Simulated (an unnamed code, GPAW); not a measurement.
# 2H-TaSeTe bilayer, 2H (AA'): simulated STM images, part 2 of 3

What would a tunnelling microscope show on 2H-TaSeTe bilayer, 2H (AA')?

GPAW 26.7.0 and the unnamed code; unnamed-code plane waves; layer without images along its normal, relaxation of atoms and in-plane cell, with D3(BJ) dispersion (the session's first sound run).

So far, upper work function (eV): step 3 (the slab's potential) 5.14.

### 4. A second plane-wave code

A second program with its own datasets checks the number independently.

This step: unnamed-code plane waves; slab in vacuum with a dipole correction (unnamed code).

File input.yaml:

```yaml
crystal:
  lattice:
    - [3.5372003103, 0.0, 0.0]
    - [-1.7686001551, 3.063305327, 0.0]
    - [0.0, 0.0, 45.0297674101]
  atoms:
    - { symbol: Te, position: [0.3333333333, 0.6666666667, 0.1608235256] }
    - { symbol: Ta, position: [0.0, 0.0, 0.2033535014], spin: 1.0 }
    - { symbol: Se, position: [0.3333333333, 0.6666666667, 0.2388446884] }
    - { symbol: Te, position: [0.0, 0.0, 0.3074799639] }
    - { symbol: Ta, position: [0.3333333333, 0.6666666667, 0.3499668127], spin: 1.0 }
    - { symbol: Se, position: [0.0, 0.0, 0.3855631232] }
magnetization:
  spin_polarized: true
kpoints:
  mp_grid: { grid: [9, 9, 1] }
hamiltonian:
  xc: pbe
scf:
  occupations: { method: fermi_dirac, width: 0.05 }
efield:
  axis: 3
  dipole_correction: true
  ramp_width: 0.05
output:
  forces: true
  band_densities:
    - { e_range: [-2.0, 0] }
    - { e_range: [-1.0, 0] }
    - { e_range: [0, 1.5] }
  write_potential: true
  write_density: true
  volumetric_format: npy
  elf: true
```

The run is started by

```console
> dft run input.yaml --threads 4 --pin off --max-ram 8192MiB --backend cpu --events-out ev --progress --plain --runs-dir out
```

Wall time 2.6 min (4 threads of Intel Xeon Platinum 8488C (Sapphire Rapids), shared host); peak memory 1.9 GiB; 9.9 min of CPU time.

Numbers from this step:

```
free energy                    : -44765.8779 eV
site moments                   : -0.006101, -0.06662, -0.008122, 0.01001, 0.1246, 0.01647 μB
upper work function            : 5.124 eV
lower work function            : 4.885 eV
dipole field                   : -0.005321 V/Å
vacuum level above             : 5.057 eV
vacuum level below             : 4.817 eV
corrugation e range -2 0 3.5   : 0.4897 Å
decay e range -2 0             : 1.393 Å⁻¹
apparent barrier e range -2 0  : 7.391 eV, hbar² kappa² / 2m (holds the in-plane momentum too)
corrugation e range -1 0 3.5   : 0.5359 Å
decay e range -1 0             : 1.337 Å⁻¹
apparent barrier e range -1 0  : 6.811 eV, hbar² kappa² / 2m (holds the in-plane momentum too)
corrugation e range 0 1.5 3.5  : 0.2177 Å
decay e range 0 1.5            : 1.113 Å⁻¹
apparent barrier e range 0 1.5 : 4.724 eV, hbar² kappa² / 2m (holds the in-plane momentum too)
```

The electrostatic potential energy of an electron (with the applied field's), less the Fermi level, planar mean oscillates, so the rows of the table below give means over windows of 2 Å about each position, cut where the curve ends. Its maxima inside the range that stand out by 2 % of the span (Å: eV): 7.2: 0.441, 12.2: 3.76, 13.8: 0.437. Its minima: 6.6: -3.01, 9.1: -14.1, 13.2: -3.07, 15.8: -14.1.

The electrostatic potential energy of an electron (with the applied field's), less the Fermi level, planar mean by z; means over each step:

z (Å), electrostatic potential energy of an electron (with the applied field's), less the Fermi level, planar mean (eV) and a bar from the least value:
```
        0        4.9 #############################
        2        4.9 #############################
        4        4.9 #############################
        6        1.6 #######################
        8       -4.5 ##########
       10       -7.6 ###
       12        1.3 ######################
       14       -2.4 ##############
       16       -9.1 
       18       -0.2 ###################
       20        5.1 ##############################
       22        5.1 ##############################
       24        5.1 ##############################
       26        5.1 ##############################
       28        5.1 ##############################
       30        5.1 ##############################
       32        5.1 ##############################
       34        5.1 ##############################
       36        4.9 ##############################
       38        4.9 #############################
       40        4.9 #############################
       42        4.9 #############################
       44        4.9 #############################
```

The valence density, planar mean (density) oscillates, so the rows of the table below give means over windows of 2 Å about each position, cut where the curve ends. Its maxima inside the range that stand out by 2 % of the span (Å: e/Å³): 7.3: 1.37, 9.1: 0.879, 10.7: 1.79, 13.8: 1.38, 15.8: 0.878, 17.3: 1.80. Its minima: 8.2: 0.333, 10.0: 0.433, 12.2: 0.0609, 14.8: 0.333, 16.6: 0.429.

Table of valence density, planar mean by z; means over each step:

| z (Å) | density (e/Å³) | rho spin (e/Å³) |
| --- | --- | --- |
| 2 | 3.6e-6 | 0 |
| 4 | 9.6e-4 | 1.5e-7 |
| 6 | 0.216 | -1.8e-4 |
| 8 | 0.754 | -0.00250 |
| 10 | 0.921 | -0.00375 |
| 12 | 0.229 | -4.0e-4 |
| 14 | 0.732 | 0.00174 |
| 16 | 0.670 | 0.00939 |
| 18 | 0.628 | 0.00156 |
| 20 | 0.00284 | 4.4e-5 |
| 22 | 7.1e-6 | 2.6e-7 |

E_range_-2_0. Planar mean of the window's density against height over the top atom:

| height over the top atom (Å) | planar mean of the window's density (e/Å³) |
| --- | --- |
| 1.50 | 0.00880 |
| 1.70 | 0.00511 |
| 1.90 | 0.00294 |
| 2.10 | 0.00168 |
| 2.30 | 9.6e-4 |
| 2.70 | 3.1e-4 |
| 2.90 | 1.8e-4 |
| 3.10 | 1.0e-4 |
| 3.30 | 5.9e-5 |
| 3.50 | 3.3e-5 |
| 3.70 | 1.9e-5 |
| 3.90 | 1.1e-5 |
| 4.10 | 6.3e-6 |
| 4.30 | 3.6e-6 |
| 4.50 | 2.1e-6 |
| 4.90 | 6.8e-7 |
| 5.10 | 3.9e-7 |
| 5.30 | 2.3e-7 |
| 5.50 | 1.3e-7 |
| 5.70 | 7.6e-8 |
| 5.90 | 4.4e-8 |
| 6.10 | 2.6e-8 |
| 6.30 | 1.5e-8 |
| 6.50 | 8.6e-9 |
| 6.70 | 5.0e-9 |
| 7.10 | 1.7e-9 |
| 7.30 | 1.0e-9 |
| 7.50 | 5.9e-10 |
| 7.70 | 3.4e-10 |
| 7.90 | 2.0e-10 |

Density over a1 and a2. Constant height 3.5 Å over the top atom, window e_range_-2_0.

Values in units of 1e-5 e/Å³, 12 rows by 16 columns, each cell a mean:
```
5.8 5.6 4.9 4.3 3.6 3.0 2.5 2.3 2.4 2.6 3.2 3.8 4.6 5.1 5.7 5.9
5.2 4.8 4.1 3.5 2.9 2.4 2.1 2.1 2.3 2.7 3.3 3.9 4.6 5.1 5.4 5.5
4.3 3.9 3.2 2.7 2.2 2.0 1.8 1.9 2.3 2.7 3.3 3.8 4.4 4.7 4.8 4.7
3.4 3.0 2.5 2.2 1.9 1.7 1.8 1.9 2.3 2.7 3.2 3.5 3.9 4.0 4.0 3.8
2.7 2.5 2.1 1.9 1.8 1.8 1.9 2.0 2.4 2.6 3.0 3.2 3.4 3.4 3.3 3.1
2.5 2.3 2.2 2.1 2.1 2.1 2.2 2.3 2.5 2.6 2.8 2.9 2.9 2.9 2.8 2.6
2.6 2.6 2.6 2.6 2.6 2.6 2.6 2.6 2.6 2.6 2.6 2.6 2.6 2.6 2.6 2.6
3.2 3.3 3.4 3.4 3.3 3.2 3.0 2.9 2.7 2.6 2.5 2.5 2.6 2.7 2.8 3.0
4.0 4.2 4.3 4.2 4.0 3.7 3.3 3.1 2.8 2.6 2.6 2.6 2.8 3.0 3.4 3.7
4.9 5.1 5.0 4.8 4.4 4.0 3.4 3.1 2.7 2.6 2.7 2.8 3.2 3.6 4.2 4.6
5.7 5.7 5.5 5.1 4.5 3.9 3.3 2.9 2.6 2.6 2.8 3.2 3.7 4.3 4.9 5.4
6.0 5.9 5.4 4.9 4.2 3.6 3.0 2.7 2.5 2.6 3.0 3.5 4.2 4.8 5.5 5.9
```
Columns: a1 from 0 to 0.958; rows upwards: a2 from 0 to 0.958.

Tip height over the top atom over a1 and a2. Constant current at the density 3.347e-05 e/Å^3, window e_range_-2_0.

Values in Å, 12 rows by 16 columns, each cell a mean:
```
3.68 3.67 3.63 3.59 3.52 3.46 3.39 3.36 3.37 3.41 3.48 3.54 3.60 3.64 3.67 3.68
3.65 3.62 3.57 3.52 3.44 3.37 3.32 3.31 3.35 3.41 3.49 3.55 3.61 3.64 3.66 3.66
3.59 3.55 3.49 3.42 3.34 3.28 3.25 3.27 3.35 3.42 3.49 3.54 3.59 3.61 3.62 3.61
3.51 3.46 3.39 3.33 3.25 3.21 3.22 3.27 3.35 3.41 3.48 3.52 3.55 3.57 3.56 3.55
3.42 3.38 3.32 3.27 3.23 3.23 3.26 3.30 3.36 3.41 3.46 3.48 3.50 3.50 3.49 3.47
3.38 3.35 3.33 3.31 3.31 3.31 3.33 3.35 3.38 3.40 3.43 3.44 3.45 3.44 3.43 3.41
3.40 3.40 3.41 3.41 3.41 3.40 3.40 3.40 3.40 3.40 3.40 3.41 3.41 3.40 3.40 3.40
3.48 3.49 3.50 3.50 3.50 3.48 3.46 3.44 3.42 3.40 3.39 3.39 3.40 3.41 3.44 3.46
3.56 3.58 3.58 3.58 3.56 3.54 3.50 3.47 3.43 3.40 3.39 3.40 3.43 3.46 3.50 3.53
3.63 3.64 3.64 3.62 3.59 3.56 3.51 3.47 3.42 3.40 3.41 3.44 3.48 3.53 3.57 3.60
3.67 3.67 3.66 3.64 3.60 3.55 3.49 3.45 3.41 3.40 3.43 3.48 3.54 3.58 3.63 3.66
3.69 3.68 3.66 3.63 3.57 3.52 3.45 3.41 3.39 3.41 3.46 3.52 3.58 3.62 3.66 3.68
```
Columns: a1 from 0 to 0.958; rows upwards: a2 from 0 to 0.958.

E_range_-1_0. The planar mean of the window's density by height over the top atom:

| height over the top atom (Å) | planar mean of the window's density (e/Å³) |
| --- | --- |
| 1.50 | 0.00215 |
| 1.70 | 0.00126 |
| 1.90 | 7.4e-4 |
| 2.10 | 4.3e-4 |
| 2.30 | 2.5e-4 |
| 2.70 | 8.6e-5 |
| 2.90 | 5.0e-5 |
| 3.10 | 2.9e-5 |
| 3.30 | 1.7e-5 |
| 3.50 | 1.0e-5 |
| 3.70 | 5.9e-6 |
| 3.90 | 3.4e-6 |
| 4.10 | 2.0e-6 |
| 4.30 | 1.2e-6 |
| 4.50 | 6.9e-7 |
| 4.90 | 2.4e-7 |
| 5.10 | 1.4e-7 |
| 5.30 | 8.2e-8 |
| 5.50 | 4.9e-8 |
| 5.70 | 2.9e-8 |
| 5.90 | 1.7e-8 |
| 6.10 | 1.0e-8 |
| 6.30 | 5.9e-9 |
| 6.50 | 3.5e-9 |
| 6.70 | 2.1e-9 |
| 7.10 | 7.3e-10 |
| 7.30 | 4.3e-10 |
| 7.50 | 2.6e-10 |
| 7.70 | 1.5e-10 |
| 7.90 | 9.1e-11 |

Density over a1 and a2. Constant height 3.5 Å over the top atom, window e_range_-1_0.

Ten even steps from '_' (0.46 × 1e-5 e/Å³) to '@' (1.69 × 1e-5 e/Å³):
```
@@@@@@%%##**++==--::::::::::::--==++**##%%@@@@@@
@@@@%%##**++==--::::......::::--==++**##%%@@@@@@
%%%%##**++==--::::........::::--==++**##%%%%@@@@
%%##**++==--::......__......::--==++**##%%%%%%%%
##**++==--::....________....::--==++**##########
**++==--::....__________....::--==++****######**
++==--::....____________....::--==++++********++
==--::::..______________..::::--====++++++++++==
--::::....____________....::::--====++++++++====
::::....______________....::::--==============--
::::......________......::::------========------
::::..................::::::------------------::
::::::::........::::::::::--------------------::
::::::::::::::::::::::--------------------------
------------------------------------------------
======================----------------------====
++++++++++++++++========----------------========
**************++++++====--------------====++++++
############****++++====------------====++++****
%%%%%%%%%%####**++++====----------====++++**####
%%@@@@%%%%####**++++==------------==++++**####%%
@@@@@@@@%%####**++====----------====++**####%%@@
@@@@@@@@%%##**++====----::::----====++**##%%@@@@
@@@@@@%%%%##**++==--::::::::::--==++**##%%%%@@@@
```
Columns: a1 from 0 to 0.958; rows upwards: a2 from 0 to 0.958.

Tip height over the top atom over a1 and a2. Constant current at the density 1.000e-05 e/Å^3, window e_range_-1_0.

Values in Å, 12 rows by 16 columns, each cell a mean:
```
3.67 3.65 3.62 3.57 3.51 3.45 3.39 3.36 3.37 3.41 3.48 3.53 3.59 3.63 3.66 3.67
3.63 3.61 3.56 3.50 3.42 3.35 3.30 3.29 3.33 3.40 3.48 3.54 3.59 3.62 3.65 3.65
3.58 3.54 3.47 3.40 3.31 3.24 3.21 3.23 3.32 3.39 3.48 3.53 3.58 3.60 3.61 3.61
3.50 3.45 3.37 3.30 3.20 3.16 3.17 3.23 3.32 3.40 3.47 3.52 3.56 3.57 3.57 3.55
3.43 3.38 3.30 3.24 3.18 3.18 3.22 3.27 3.35 3.41 3.47 3.50 3.52 3.52 3.51 3.48
3.39 3.35 3.31 3.28 3.27 3.28 3.31 3.35 3.39 3.43 3.46 3.48 3.49 3.48 3.46 3.43
3.41 3.40 3.39 3.38 3.38 3.39 3.40 3.42 3.43 3.45 3.46 3.47 3.47 3.46 3.44 3.43
3.48 3.48 3.49 3.49 3.48 3.48 3.47 3.47 3.46 3.46 3.46 3.46 3.46 3.46 3.47 3.47
3.55 3.56 3.57 3.56 3.55 3.54 3.52 3.50 3.48 3.47 3.46 3.47 3.48 3.50 3.52 3.54
3.62 3.62 3.62 3.61 3.59 3.56 3.53 3.50 3.47 3.46 3.46 3.48 3.51 3.54 3.58 3.60
3.66 3.66 3.65 3.63 3.59 3.56 3.51 3.48 3.45 3.44 3.47 3.50 3.55 3.58 3.62 3.64
3.68 3.67 3.65 3.62 3.57 3.52 3.46 3.43 3.41 3.42 3.47 3.52 3.57 3.61 3.65 3.67
```
Columns: a1 from 0 to 0.958; rows upwards: a2 from 0 to 0.958.

E_range_0_1.5. The planar mean of the window's density by height over the top atom:

| height over the top atom (Å) | planar mean of the window's density (e/Å³) |
| --- | --- |
| 1.50 | 0.00244 |
| 1.90 | 0.00105 |
| 2.10 | 6.9e-4 |
| 2.50 | 3.0e-4 |
| 2.70 | 2.0e-4 |
| 3.10 | 8.3e-5 |
| 3.30 | 5.4e-5 |
| 3.70 | 2.2e-5 |
| 3.90 | 1.4e-5 |
| 4.30 | 5.8e-6 |
| 4.50 | 3.7e-6 |
| 4.90 | 1.5e-6 |
| 5.10 | 9.6e-7 |
| 5.50 | 3.9e-7 |
| 5.70 | 2.4e-7 |
| 6.10 | 9.8e-8 |
| 6.30 | 6.2e-8 |
| 6.70 | 2.5e-8 |
| 6.90 | 1.6e-8 |
| 7.30 | 6.4e-9 |
| 7.50 | 4.1e-9 |
| 7.90 | 1.6e-9 |

Density over a1 and a2. Constant height 3.5 Å over the top atom, window e_range_0_1.5.

Ten even steps from '_' (2.81 × 1e-5 e/Å³) to '@' (4.54 × 1e-5 e/Å³):
```
@@@@%%%%##**++==--::........::--==++**##%%%%@@@@
@@%%%%##**++==--::..........::--==++**##%%%%@@@@
%%%%##**++==--::............::--==++**##%%%%@@@@
####**++==--::....______....::--==++**####%%%%%%
****++==--::....________....::--==++****########
++++==--::....__________....::--==++++**********
====--::....____________....::--====++++++++++++
----::....______________....::----======++======
::::....________________....::::----========----
::......______________......::::--------------::
........____________........::::::::::::::::::::
............................::::::::::::::::::..
..........................::::::::::::::::::::..
::::::::::::::::::::::::::::::::......::::::::::
::----------------::::::::::::........::::::::::
--==============------::::::..........::::::----
==++++++++++++====----::::::........::::::----==
++**********++++====--::::::......::::::--====++
**########****++====--::::::::::::::::--====++**
##%%%%%%####**++++==--::::::::::::::--==++++**##
%%%%%%%%%%##**++====--::::::::::::--====++**##%%
@@@@@@@@%%##**++==----::::::::::----==++**##%%@@
@@@@@@@@%%##**++==--::::....::::--==++**##%%@@@@
@@@@@@%%##**++==--::::......::::--==++**##%%@@@@
```
Columns: a1 from 0 to 0.958; rows upwards: a2 from 0 to 0.958.

Tip height over the top atom over a1 and a2. Constant current at the density 3.467e-05 e/Å^3, window e_range_0_1.5.

Ten even steps from '_' (3.39 Å) to '@' (3.61 Å):
```
@@@@@@%%%%##**++==--::::::::--==++**##%%%%@@@@@@
@@@@%%%%##**++==--::::..::::--==++**##%%%%@@@@@@
@@%%%%##**++==--::........::--==++**##%%%%@@@@@@
%%%%##**++==--::..........::--==++**##%%%%%%%%%%
####**++==--::....____....::--==++**####%%%%%%%%
****++==--::..__________..::--==++****##########
++++==--::..____________..::--==++++************
====--::....__________....::--====++++******++++
----::....____________....::----====++++++++====
--::::....__________....::::----==============--
::::........____........::::--------====--------
::::::..............::::::::------------------::
::::::::::::::::::::::::::::::::--------::::::::
--------------------------::::::::::::::::::----
--================--------::::::::::::::::------
==++++++++++++++======------::::::::::------====
++************++++====------::::::::------====++
**##########****++++====----::::::----====++++**
##%%%%%%%%####****++====----::::----====++****##
%%%%%%%%%%%%##****++==----::::::----==++****##%%
@@@@@@@@%%%%##****++==----::::----==++****##%%%%
@@@@@@@@%%%%##**++====----::----====++**##%%%%@@
@@@@@@@@%%%%##**++==----::::----==++**##%%%%@@@@
@@@@@@@@%%##**++==----::::::----==++**##%%@@@@@@
```
Columns: a1 from 0 to 0.958; rows upwards: a2 from 0 to 0.958.

Force by atom:

| atom | x (eV/Å) | y (eV/Å) | z (eV/Å) | size |
| --- | --- | --- | --- | --- |
| Te1 | 0.000 | 0.000 | -0.140 | 0.140 |
| Ta2 | 0.000 | 0.000 | -0.073 | 0.073 |
| Se3 | 0.000 | 0.000 | -0.011 | 0.011 |
| Te4 | 0.000 | 0.000 | 0.030 | 0.030 |
| Ta5 | 0.000 | 0.000 | 0.075 | 0.075 |
| Se6 | 0.000 | 0.000 | 0.120 | 0.120 |

(Continued in part 3 of 3.)

[Logs are printed without paths, hosts, clocks, repeated set-up lines and the standing remarks that a program may print on its own settings, such as how far it seeks lower states.]

[Hosts, paths, dates, database ids (printed as entryN), source tags and the programs' standing remarks are cut or masked in the printed files.]
